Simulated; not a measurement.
## The I–V curve of a TaC/GaN/TaC junction

What current flows through TaC/GaN/TaC, and is the curve linear and symmetric? Both electrodes are TaC rock salt(001); the barrier is GaN zinc blende(001) (Ga and Ga faces). In the first transport cell, after relaxation, the nearest pair of electrode and barrier is C–Ga at 2.90 Å, at a slant, at the lower face and C–Ga at 3.20 Å, at a slant, at the upper one. All share a net of side 3.193 Å, which strains the lower electrode by +0.8 % and the barrier by -0.8 %, against typed lattice constants near PBE's. The first steps treat the bulk electrodes alone.

Main program and level: unnamed code; PBE DFT, plane waves, PAW files, in the first sound run; inputs show where later runs differ.

### Step 1. Starting point

It takes space group I4/mmm (No. 139, tetragonal). Conventional cell: a = 3.193 Å, b = 3.193 Å, c = 4.455 Å, α = 90.00°, β = 90.00°, γ = 90.00°. Nearest to C lie 6 Ta at 2.23 to 2.26 Å. Ta has 6 C at 2.23 to 2.26 Å nearest. Farther neighbours are not listed.

Coordinates:

```cif
data_structure
_symmetry_space_group_name_H-M 'P 1'
_symmetry_Int_Tables_number 1
_cell_length_a 3.1930
_cell_length_b 3.1930
_cell_length_c 4.4551
_cell_angle_alpha 90.000
_cell_angle_beta 90.000
_cell_angle_gamma 90.000
_cell_volume 45.42
loop_
_atom_site_label
_atom_site_type_symbol
_atom_site_fract_x
_atom_site_fract_y
_atom_site_fract_z
_atom_site_occupancy
C1 C 0.00000 0.00000 0.00000 1
Ta2 Ta 0.50000 0.50000 0.00000 1
C3 C 0.50000 0.50000 0.50000 1
Ta4 Ta 0.00000 0.00000 0.50000 1
```

### Step 2. The strained electrode

The electrode is held to the junction's net and relaxed along the normal; its spacing is used for the ideal lead layers.

input.yaml

```yaml
crystal:
  lattice:
    - [3.193, 0.0, 0.0]
    - [0.0, 3.193, 0.0]
    - [0.0, 0.0, 4.4550912667]
  atoms:
    - { symbol: C, position: [0.0, 0.0, 0.0] }
    - { symbol: Ta, position: [0.5, 0.5, 0.0] }
    - { symbol: C, position: [0.5, 0.5, 0.5] }
    - { symbol: Ta, position: [0.0, 0.0, 0.5] }
kpoints:
  mp_grid: { grid: [10, 10, 7] }
scf:
  occupations: { method: fermi_dirac, width: 0.1 }
  max_iter: 150
hamiltonian:
  xc: pbe
relax:
  f_tol: 0.01
  max_steps: 40
  cell: { fix: [a, b, angles] }
```

On the command line:

```bash
$ dft run input.yaml --threads 4 --pin off --max-ram 16384MiB --backend cpu --events-out ev --progress --plain --runs-dir out
```

Numbers of over 12 decimals in the logs are rounded to 6 here.

The program printed:

```text
Engine: dft, aarch64-unknown-linux-gnu
Pseudopotentials: kind: paw
Pseudopotential: C, paw, valence charge 4, recommended cutoff 420 eV (normal), C.paw
Pseudopotential: Ta, paw, valence charge 13, recommended cutoff 420 eV (normal), Ta.paw
Functional definition: PBE
  parameter kappa = 0.804
  parameter beta = 0.066725
  exchange = pbe_x(kappa = kappa, mu = beta*pi^2/3)
  correlation = pbe_c(beta = beta)
Crystal: 4 atoms, lattice volume = 45.421 Å³
Basis set: ecut = 420 eV, 887 PW (Γ), exchange–correlation on 48×48×60 points (8 copies of the dense FFT grid, shifted against one another)
Bands: 21, of which v1, the nominal top of the filled ones, is band 17 counted from 1 (16 counted from 0)
Symmetry: 32 space group operations
Space group: I4/mmm (ITA 139), of the structure as read, at distance tolerance 3.6e-5 Å
k-points: 84 of 700
Non-local potential: C, projectors of the file, l = 0: 2, l = 1: 2, l = 2: 1
Non-local potential: Ta, projectors of the file, l = 0: 3, l = 1: 2, l = 2: 2, l = 3: 1
PAW form: soft (Blöchl's): semilocal exchange-correlation on the pseudo side does not see the compensation charge
PAW one-centre angular grid: C, 110 points (default); XC on 64 Gauss nodes
PAW one-centre angular grid: Ta, 590 points (default); XC on 64 Gauss nodes
Initial density: superposition of atomic densities (neutral atoms: chi_scale 0, normalization atom), corrected by the library's trained network
Initial wavefunctions: pseudopotential atomic-orbital guess
Functional: x = pbe(κ = 0.804, μ = 0.219515), c = pbe(β = 0.066725)
SCF iter   1: F=—  HF=-20368.782673 eV  |F-HF|=—  |Δ(HF+E_count)|=         —  Δρ=2.16e-3  dr2=1.97e-3  ethr=1.77e-3  ⟨swp⟩=5.3  Hψ=17185  notcnv=0  defer=21
automatic band count: the SCF goes on with 25 bands, as 21 were too few: the levels above may hold too much charge
preconditioner: auto → Kerker (q_TF=auto, 2.600 Å⁻¹)  [metal: Δε(μ)=0.148 eV  Ē_g=9.657 eV  σ=0.100 eV  W_gap=0.33  n_scr=14 (ndim 8)  ℏωp=23.4 eV  f_vac=0.000  D(μ)=1.00/eV (n_scr^D=6)]
SCF iter   2: F=—  HF=-20368.782144 eV  |F-HF|=—  |Δ(HF+E_count)|=   5.29e-4  Δρ=1.04e-3  dr2=2.67e-4  ethr=5.79e-6  ⟨swp⟩=2.0  Hψ=3630  notcnv=0  defer=20
SCF iter   3: F=—  HF=-20368.782288 eV  |F-HF|=—  |Δ(HF+E_count)|=   1.44e-4  Δρ=3.61e-4  dr2=2.60e-5  ethr=7.85e-7  ⟨swp⟩=2.1  Hψ=2600  notcnv=0  defer=20
SCF iter   4: F=—  HF=-20368.782331 eV  |F-HF|=—  |Δ(HF+E_count)|=   4.32e-5  Δρ=5.78e-5  dr2=1.33e-6  ethr=7.66e-8  ⟨swp⟩=2.3  Hψ=2699  notcnv=0  defer=20
iter 5 did not close the SCF: its close was put off for the readings that it lacked (scf_convergence_deferred on its scf_iter line)
SCF iter   5: F=-20368.782332 eV  HF=-20368.782332 eV  |F-HF|=7.37e-9  |Δ(HF+E_count)|=   1.96e-7  Δρ=1.36e-5  dr2=4.24e-8  ethr=3.90e-9  ⟨swp⟩=2.0  Hψ=2732  notcnv=0  defer=20
SCF iter   6: F=-20368.782332 eV  HF=-20368.782332 eV  |F-HF|=7.39e-10  |Δ(HF+E_count)|=   1.38e-8  Δρ=2.86e-6  dr2=2.20e-9  ethr=1.25e-10  ⟨swp⟩=2.4  Hψ=6149  notcnv=0
SCF 1 converged in 6 iterations: F = -20368.782332 eV  dr2 = 2.20e-9
  greatest PAW one-centre occupation: 0.999 electrons in one spin orbital (limit 2), on the Ta atom at site 3 (counted from 0), in its partial waves of l = 0
relax step   1: F+E_penalty+E_count = -20368.78233168 eV  Δ(F+E_penalty+E_count) = +0.000e0 eV  max|allowed force component| = 2.722e-29 eV/Å  Δτ_max = 0.0000 Å  P = -4.029 GPa  Ω = 45.421 Å³  fix = [a, b, alpha, beta, gamma]  reactions: a -7.181, b -7.181 GPa  (6 SCF iters, dr2 threshold 1.00e-7 eV, accepted)
Crystal: 4 atoms, lattice volume = 45.593 Å³
Basis set: ecut = 420 eV, 903 PW (Γ), exchange–correlation on 48×48×60 points (8 copies of the dense FFT grid, shifted against one another)
Bands: 25, of which v1, the nominal top of the filled ones, is band 17 counted from 1 (16 counted from 0)
Initial density: handed on by an earlier stage of this run
Initial wavefunctions: those handed on with the density
iter 1 solved again at ethr=1.48e-6 eV; its pass at ethr=3.10e-3 eV (dr2=5.03e-4 eV) is discarded
SCF iter   1: F=—  HF=-20368.783061 eV  |F-HF|=—  |Δ(HF+E_count)|=         —  Δρ=1.12e-3  dr2=5.60e-4  ethr=1.48e-6  ⟨swp⟩=2.0  Hψ=10715  notcnv=0
preconditioner: auto → Kerker (q_TF=auto, 2.598 Å⁻¹)  [metal: Δε(μ)=0.148 eV  Ē_g=9.613 eV  σ=0.100 eV  W_gap=0.33  n_scr=14 (ndim 8)  ℏωp=23.3 eV  f_vac=0.000  D(μ)=0.99/eV (n_scr^D=6)]
SCF iter   2: F=—  HF=-20368.782922 eV  |F-HF|=—  |Δ(HF+E_count)|=   1.38e-4  Δρ=5.10e-4  dr2=1.04e-4  ethr=1.48e-6  ⟨swp⟩=2.1  Hψ=2568  notcnv=0
SCF iter   3: F=—  HF=-20368.782900 eV  |F-HF|=—  |Δ(HF+E_count)|=   2.25e-5  Δρ=1.59e-4  dr2=1.19e-5  ethr=3.05e-7  ⟨swp⟩=2.1  Hψ=2769  notcnv=0
SCF iter   4: F=-20368.782895 eV  HF=-20368.782895 eV  |F-HF|=3.41e-9  |Δ(HF+E_count)|=   4.74e-6  Δρ=2.64e-5  dr2=1.58e-7  ethr=1.18e-9  ⟨swp⟩=3.4  Hψ=8478  notcnv=0
SCF 2 converged in 4 iterations: F = -20368.782895 eV  dr2 = 1.58e-7
relax step   2: F+E_penalty+E_count = -20368.78289520 eV  Δ(F+E_penalty+E_count) = -5.635e-4 eV  max|allowed force component| = 1.883e-29 eV/Å  Δτ_max = 0.0000 Å  P = -5.254 GPa  Ω = 45.593 Å³  energy of the carried Pulay correction = -3.167e-4 eV  fix = [a, b, alpha, beta, gamma]  reactions: a -7.571, b -7.571 GPa  (4 SCF iters, dr2 threshold 4.00e-7 eV, accepted)
Crystal: 4 atoms, lattice volume = 45.556 Å³
iter 1 solved again at ethr=6.84e-8 eV; its pass at ethr=3.10e-3 eV (dr2=2.33e-5 eV) is discarded
SCF iter   1: F=—  HF=-20368.783025 eV  |F-HF|=—  |Δ(HF+E_count)|=         —  Δρ=2.48e-4  dr2=2.58e-5  ethr=6.84e-8  ⟨swp⟩=2.0  Hψ=10325  notcnv=0
preconditioner: auto → Kerker (q_TF=auto, 2.598 Å⁻¹)  [metal: Δε(μ)=0.144 eV  Ē_g=9.623 eV  σ=0.100 eV  W_gap=0.33  n_scr=14 (ndim 8)  ℏωp=23.3 eV  f_vac=0.000  D(μ)=0.99/eV (n_scr^D=6)]
SCF iter   2: F=—  HF=-20368.783037 eV  |F-HF|=—  |Δ(HF+E_count)|=   1.21e-5  Δρ=1.11e-4  dr2=4.34e-6  ethr=6.84e-8  ⟨swp⟩=2.0  Hψ=2578  notcnv=0
SCF iter   3: F=—  HF=-20368.783036 eV  |F-HF|=—  |Δ(HF+E_count)|=   1.61e-6  Δρ=3.31e-5  dr2=4.63e-7  ethr=1.28e-8  ⟨swp⟩=2.1  Hψ=2756  notcnv=0
SCF iter   4: F=-20368.783036 eV  HF=-20368.783036 eV  |F-HF|=4.51e-10  |Δ(HF+E_count)|=   1.96e-7  Δρ=5.06e-6  dr2=6.12e-9  ethr=1.18e-9  ⟨swp⟩=4.0  Hψ=6095  notcnv=0
SCF 3 converged in 4 iterations: F = -20368.783036 eV  dr2 = 6.12e-9
relax step   3: F+E_penalty+E_count = -20368.78303555 eV  Δ(F+E_penalty+E_count) = -1.404e-4 eV  max|allowed force component| = 1.257e-30 eV/Å  Δτ_max = 0.0000 Å  P = -4.995 GPa  Ω = 45.556 Å³  energy of the carried Pulay correction = -2.490e-4 eV  fix = [a, b, alpha, beta, gamma]  reactions: a -7.488, b -7.488 GPa  (4 SCF iters, dr2 threshold 4.00e-7 eV, accepted)
Initial wavefunctions: pseudopotential atomic-orbital guess (no wavefunctions were taken with the density)
iter 1 solved again at ethr=3.59e-8 eV; its pass at ethr=3.10e-3 eV (dr2=1.22e-5 eV) is discarded
SCF iter   1: F=—  HF=-20368.783270 eV  |F-HF|=—  |Δ(HF+E_count)|=         —  Δρ=9.86e-5  dr2=1.11e-7  ethr=3.59e-8  ⟨swp⟩=3.1  Hψ=14782  notcnv=0
preconditioner: auto → Kerker (q_TF=auto, 2.598 Å⁻¹)  [metal: Δε(μ)=0.144 eV  Ē_g=9.622 eV  σ=0.100 eV  W_gap=0.33  n_scr=14 (ndim 8)  ℏωp=23.3 eV  f_vac=0.000  D(μ)=0.99/eV (n_scr^D=6)]
SCF iter   2: F=—  HF=-20368.783295 eV  |F-HF|=—  |Δ(HF+E_count)|=   2.49e-5  Δρ=5.01e-5  dr2=2.88e-8  ethr=3.26e-10  ⟨swp⟩=2.1  Hψ=3583  notcnv=0
SCF iter   3: F=—  HF=-20368.783297 eV  |F-HF|=—  |Δ(HF+E_count)|=   2.66e-6  Δρ=2.07e-6  dr2=5.88e-10  ethr=8.48e-11  ⟨swp⟩=1.0  Hψ=2100  notcnv=0
SCF iter   4: F=—  HF=-20368.783297 eV  |F-HF|=—  |Δ(HF+E_count)|=   1.30e-9  Δρ=8.58e-7  dr2=1.11e-10  ethr=1.73e-12  ⟨swp⟩=2.0  Hψ=2678  notcnv=0
SCF iter   5: F=-20368.783297 eV  HF=-20368.783297 eV  |F-HF|=2.91e-11  |Δ(HF+E_count)|=  6.91e-11  Δρ=4.33e-7  dr2=3.28e-11  ethr=1.00e-12  ⟨swp⟩=4.0  Hψ=6106  notcnv=0
SCF 4 converged in 5 iterations: F = -20368.783297 eV  dr2 = 3.28e-11
relax step   4: F+E_penalty+E_count = -20368.78329742 eV  Δ(F+E_penalty+E_count) = -2.619e-4 eV  max|allowed force component| = 1.245e-30 eV/Å  Δτ_max = 0.0000 Å  P = -4.989 GPa  Ω = 45.556 Å³  fix = [a, b, alpha, beta, gamma]  reactions: a -7.484, b -7.484 GPa  stress off target by 2.55e-4 GPa on what of the cell is left free  SCF on the basis re-selected at this cell (its energy is not comparable with the rows above)  (5 SCF iters)
basis re-selected at this cell: Δ(F+E_penalty+E_count) = -2.619e-4 eV, ΔP = +0.006 GPa vs the last step (what re-selecting the basis moved, of the pressure what is left beyond the Pulay correction that the steps carried, after the strain that the cell walked since its last selection, with what the two solves' SCF thresholds leave and, on support functions, any second-order correction that the steps lacked; it is no m [...]
SCF converged after 5 iterations
Free energy (F): -20368.783297 eV
Harris-Foulkes:  -20368.783297 eV  (|F-HF|=2.91e-11)
Internal energy: -20368.748431 eV  (E = F + TS)
E sigma→0 (E₀):  -20368.765864 eV
Entropy (-TS):   -0.034866 eV (-8.717 meV/atom)
Fermi energy:    19.334234 eV
--- Per-component energies (eV) ---
  E_band       = -149.263759
  E_kinetic    = 909.965820
  E_local      = -1142.047041  (includes V_loc(G=0)·N_el)
  E_nonlocal   = 81.086542
  E_hartree    = 385.456998
  E_xc         = -535.008742
  E_vxc        = -529.915277  (∫ρ·V_xc dr)
  E_paw        = -16991.308814  (= ΣΔE_a)
  E_vpaw       = -239.268072  (= ΣTr[D̂ρ^β])
  E_aug_tail   = 0.000316  (compensation charges beyond the density's cutoff)
  E_ewald      = -3076.893511
  E_smearing   = -0.034866  (= −TS)
  E_closure    = 0.000000  (closes the sum)
  Σ components = -20368.783297   (vs F -20368.783297, Δ=0.00e0)
--- Forces (eV/Å), atoms counted from 1 ---
  atom   1  C      0.00000000    -0.00000000     0.00000000
  atom   2  Ta     0.00000000    -0.00000000     0.00000000
  atom   3  C      0.00000000     0.00000000     0.00000000
  atom   4  Ta     0.00000000     0.00000000    -0.00000000
  max |Σ_I F_I| component: 5.92e-31 eV/Å
--- Stress (GPa, compression-positive) ---
       -7.483860      -0.000000       0.000000
        0.000000      -7.483860       0.000000
        0.000000       0.000000       0.000255
  P = ⅓ Tr σ = -4.9892 GPa (-49.892 kbar)
--- Relaxed structure (3 steps of the walk, 3 accepted, 1 SCFs on fresh bases) ---
  F+E_penalty+E_count = -20368.78329742 eV   max|allowed force component| = 1.245e-30 eV/Å   (the final SCF, on the basis selected at the relaxed cell)
  cell:  # Å, volume = 45.5563 Å³
    - [3.193, 0, 0.0]
    - [0, 3.193, 0.0]
    - [0.0, 0.0, 4.468382]
  atoms:
    - { symbol: C, position: [0, 0, 0.0] }
    - { symbol: Ta, position: [0.5, 0.5, 0.0] }
    - { symbol: C, position: [0.5, 0.5, 0.5] }
    - { symbol: Ta, position: [0, 0, 0.5] }
```

It took 5.2 s on 4 threads of Arm Neoverse V1, shared host; peak memory 0.39 GiB.

The steps of the relaxation:

| step | energy less that of the first step (eV) | largest force component (eV/Å) | pressure (GPa) | volume (Å³) |
| --- | --- | --- | --- | --- |
| 1 | 0.0000 | 0.0000 | -4.03 | 45.42 |
| 2 | -0.0006 | 0.0000 | -5.25 | 45.59 |
| 3 | -0.0007 | 0.0000 | -5.00 | 45.56 |
| 4* | -0.0010 | 0.0000 | -4.99 | 45.56 |

Relaxation steps marked * repeat the geometry before them on a plane-wave basis chosen anew for their cell, so energy and pressure can jump there.

The run keeps the 32 symmetry operations that it works with, so distortions that break them were not tested.

| conventional cell, symmetrised | before | after | change |
| --- | --- | --- | --- |
| a (Å) | 3.193 | 3.193 | +0.0 % |
| b (Å) | 3.193 | 3.193 | +0.0 % |
| c (Å) | 4.455 | 4.468 | +0.3 % |
| volume (Å³/atom) | 11.36 | 11.39 | +0.3 % |

Final coordinates:

```xyz
4
Lattice="3.1930 0.0000 0.0000 0.0000 3.1930 0.0000 0.0000 0.0000 4.4684" Properties=species:S:1:pos:R:3 pbc="T T T"
C     0.0000    0.0000    0.0000
Ta    1.5965    1.5965    0.0000
C     1.5965    1.5965    2.2342
Ta    0.0000    0.0000    2.2342
```

This step gave:

```yaml
free_energy: -20368.7833 eV
fermi_energy: 19.33 eV
pressure: -4.989 GPa
```

The cell grew by 0.3 % in volume.

(Continued in part 2 of 4.)

[Logs are printed without paths, hosts, clocks, repeated set-up lines and the standing remarks that a program may print on its own settings, such as how far it seeks lower states.]

[Hosts, paths, dates, database ids (printed as entryN), source tags and the programs' standing remarks are cut or masked in the printed files.]
